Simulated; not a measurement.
### Current across vacuum gaps: Ag(111) / 4.75 Å vacuum / Ag(111) and others

The cell holds 22 atoms: 22 Ag. Its edges and angles: a = 2.889 Å, b = 2.889 Å, c = 65.933 Å, α = 90.0°, β = 90.0°, γ = 120.0°. It derives from Ag. Regions: left lead, 11 atoms (11 Ag); right lead, 11 atoms (11 Ag). Vacuum lies along c.

```
method                                        : plane-wave DFT, PBE, PAW files; density and current solved under bias between two reservoirs (Landauer), atoms on ideal sites
program                                       : unnamed code
settings of one run                           : cutoff 420 eV, 8×8×1 k-mesh, Fermi-Dirac occupations, smearing width 0.1 eV, left face Ag(111), right face Ag(111), gap 4.75 A, plane to plane
cost                                          : 3 runs, 9.6 min in all on 4 threads of Arm Neoverse V2, shared host (the runs of this entry)
notes                                         : The program’s warnings: xc potential rough in thin density.
I/V at 0.6 V, gap 3.25 Å                      : 0.5583 G0 per cell
I/V at 0.6 V, gap 4.75 Å                      : 0.09075 G0 per cell
I/V at 0.6 V, gap 6.5 Å                       : 0.003456 G0 per cell
decay constant β over all gaps                : 1.57 Å⁻¹
decay constant β between the two widest gaps  : 1.87 Å⁻¹
apparent barrier ħ²β²/8m from the widest gaps : 3.32 eV
```

Between the two widest gaps the current (at 0.6 V) falls by a factor of 6.5 per ångström (β = 1.9 Å⁻¹), an apparent barrier of 3.3 eV. The gaps are counted from plane to plane of nuclei.

[Logs are printed without paths, hosts, clocks, repeated set-up lines and the standing remarks that a program may print on its own settings, such as how far it seeks lower states.]

[Hosts, paths, dates, database ids (printed as entryN), source tags and the programs' standing remarks are cut or masked in the printed files.]
